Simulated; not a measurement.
# Te2W monolayer (1T): modes against biaxial strain in the plane of the sheet, part 3 of 3

Aim: how do the optical modes of Te2W monolayer (1T) shift and split under this strain?

DFT LDA, scalar-relativistic, plane waves, PAW; PAW set soft_1.

So far, highest optical mode at the zone centre (no LO-TO term) (cm⁻¹): step 5 (zone-centre response at rest) 218; step 7 (strain 5 %) 218.

**9. Zone-centre modes of the member: biaxial strain of -3 % in the plane of the sheet**

The zone-centre modes follow for biaxial strain of -3 % in the plane of the sheet.

File input.yaml:

```yaml
crystal:
  lattice:
    - [3.3119542806, 0.0, 0.0]
    - [-1.6559771403, 2.8682365432, 0.0]
    - [0.0, 0.0, 30.424]
  atoms:
    - { symbol: W, position: [0.0, 0.0, 0.328687878] }
    - { symbol: Te, position: [0.3333333333, 0.6666666667, 0.3912679448] }
    - { symbol: Te, position: [0.6666666667, 0.3333333333, 0.2661078112] }
  periodic: [true, true, false]
kpoints:
  mp_grid: { grid: [15, 15, 1] }
hamiltonian:
  xc: lda
  pseudopotentials: { kind: paw, paw: { folder: soft_1 }, xc_functional: pbe }
scf:
  occupations: { method: methfessel_paxton, width: 0.2 }
output:
  eigenvalues: true
phonons:
  method: dfpt
```

The run is started by

```
> dft run input.yaml --threads 4 --pin off --max-ram 16384MiB --backend cpu --events-out ev --progress --plain --runs-dir out
```

Numbers of over 12 decimals in the logs are rounded to 6 here.

The log of the run:

```text
[...]
Crystal: 3 atoms, lattice volume = 289.012 Å³
Basis set: ecut = 420 eV, 5753 PW (Γ), exchange–correlation on 48×48×432 points (8 copies of the dense FFT grid, shifted against one another)
Bands: 28, of which v1, the nominal top of the filled ones, is band 23 counted from 1 (22 counted from 0)
Symmetry: 12 space group operations
[...]
k-point 63: bands = [... 19 lower, -8.1273, -7.8617, -6.9924, -4.5487, -3.9947, -2.8079, -2.0480, -0.7027, ... 1 higher]
  ° read free of the cell's end (the report's vacuum.weakly_bound_levels)
[...]
ASR residual: 8.838e-5 → 0.000e0 eV/Å²; symmetrization residual: 9.076e-6 eV/Å²
[...]
ASR residual per site (eV/Å²): 8.84e-5 2.58e-5 1.43e-5
  Γ frequencies (cm⁻¹): 0.00 0.00 0.00 118.57 118.57 159.42 159.42 177.31 217.42
[...]
[key lines of the parts left out:]
SCF converged after 11 iterations
Free energy (F): -23784.741150 eV
Fermi energy:    -4.312771 eV
```

Wall time 89 s (4 threads of Arm Neoverse V2, shared host); peak memory 1.7 GiB; 5.8 min of CPU time.

This step gave:

```yaml
sum_rule_residual_before_enforcement: 8.84e-5 eV/Å²
highest_optical_mode_at_the_zone_centre_no_lo_to_term: 217.4 cm⁻¹
lowest_optical_zone_centre_mode: 118.6 cm⁻¹
```

Patterns of degenerate modes are one choice out of their space. The modes at Γ (shares of kinetic energy by element, %):

```
mode  frequency (cm⁻¹)  symmetry  W %  Te %
   1               0.0  acoustic   42    58
   2               0.0  acoustic   42    58
   3               0.0  acoustic   42    58
   4             118.6        Eg    0   100
   5             118.6        Eg    0   100
   6             159.4        Eu   58    42
   7             159.4        Eu   58    42
   8             177.3       A1g    0   100
   9             217.4       A2u   58    42
```

The lowest optical mode is real, 119 cm⁻¹, and the highest lies at 217.4 cm⁻¹.

**10. The series together**

The members are set side by side, also those not shown above.

Energies are extrapolated to zero smearing, and E0 is that at rest; the cell is clamped and the atoms are relaxed; all runs use 15×15×1 k points and Methfessel-Paxton smearing of 0.2 eV. State of the crystal along the series:

```
strain (%)  E - E0 (meV/atom)
        -3              22.17
        -2              9.255
        -1              2.119
         0                  0
         1              2.166
         2              7.941
         3              16.72
         4              28.02
         5              41.42
```

Optical modes are counted from below at rest and tracked from member to member by their patterns, and modes that stay within 0.3 cm⁻¹ of each other stand once; labels, where given, are those at rest; the cell is clamped and the atoms are relaxed; all runs use 15×15×1 k points and Methfessel-Paxton smearing of 0.2 eV. Optical modes along the series:

```
strain (%)  optical mode 1 Eg (cm⁻¹)  optical mode 2 Eu (cm⁻¹)  optical mode 3 A1g (cm⁻¹)  optical mode 4 A2u (cm⁻¹)
        -3                     118.6                     159.4                      177.3                      217.4
        -2                     118.7                     158.2                      174.2                      217.4
        -1                     118.8                     156.8                      172.5                      217.7
         0                     118.8                       155                      170.8                        218
         1                     118.9                     152.8                        169                      218.3
         2                       119                     150.2                        167                      218.6
         3                     119.1                     147.3                        165                      218.7
         4                     119.4                     143.9                      162.5                      218.5
         5                     119.8                     140.2                      159.2                      218.1
```

Value and slope at zero strain of a cubic (a lower polynomial where under five rows exist) through the rows within 2 % of rest. Slopes at rest:

```
              mode  frequency (cm⁻¹)  shift per percent of strain (cm⁻¹)
 optical mode 1 Eg             118.8                                0.03
 optical mode 2 Eu               155                               -2.01
optical mode 3 A1g             170.8                               -1.73
optical mode 4 A2u               218                                0.31
```

**11. Results**

- members: 9
- highest optical mode at the zone centre (no LO-TO term), at rest: 218.0 cm⁻¹
- optical mode 1 Eg, shift per percent: 0.03 cm⁻¹
- optical mode 2 Eu, shift per percent: -2.01 cm⁻¹
- optical mode 3 A1g, shift per percent: -1.73 cm⁻¹
- optical mode 4 A2u, shift per percent: 0.31 cm⁻¹

What this shows: The fastest shift in the table of slopes is -2.0 cm⁻¹ for each percent (optical mode 2 Eu). These are harmonic frequencies at zero temperature: anharmonic shifts, linewidths and thermal expansion are left out. Spin-orbit coupling is left out, which can matter for the heavy elements here. With no gap, or one that is small against the smearing, the frequencies hang on the k mesh and the smearing, most of all near Kohn anomalies. A semilocal functional can close a gap that the real compound would have, so the metallic treatment may be an artefact of the level. The starting cell was built on a prototype and not taken from a measurement. The PAW files were made for PBE; the program adapts parts of them to the functional of the run, but their partial waves stay those of PBE, an approximation that was not tested in this session. Only the zone centre was solved, so an instability at another wavevector cannot show here.

[Logs are printed without paths, hosts, clocks, repeated set-up lines and the standing remarks that a program may print on its own settings, such as how far it seeks lower states.]

[Hosts, paths, dates, database ids (printed as entryN), source tags and the programs' standing remarks are cut or masked in the printed files.]
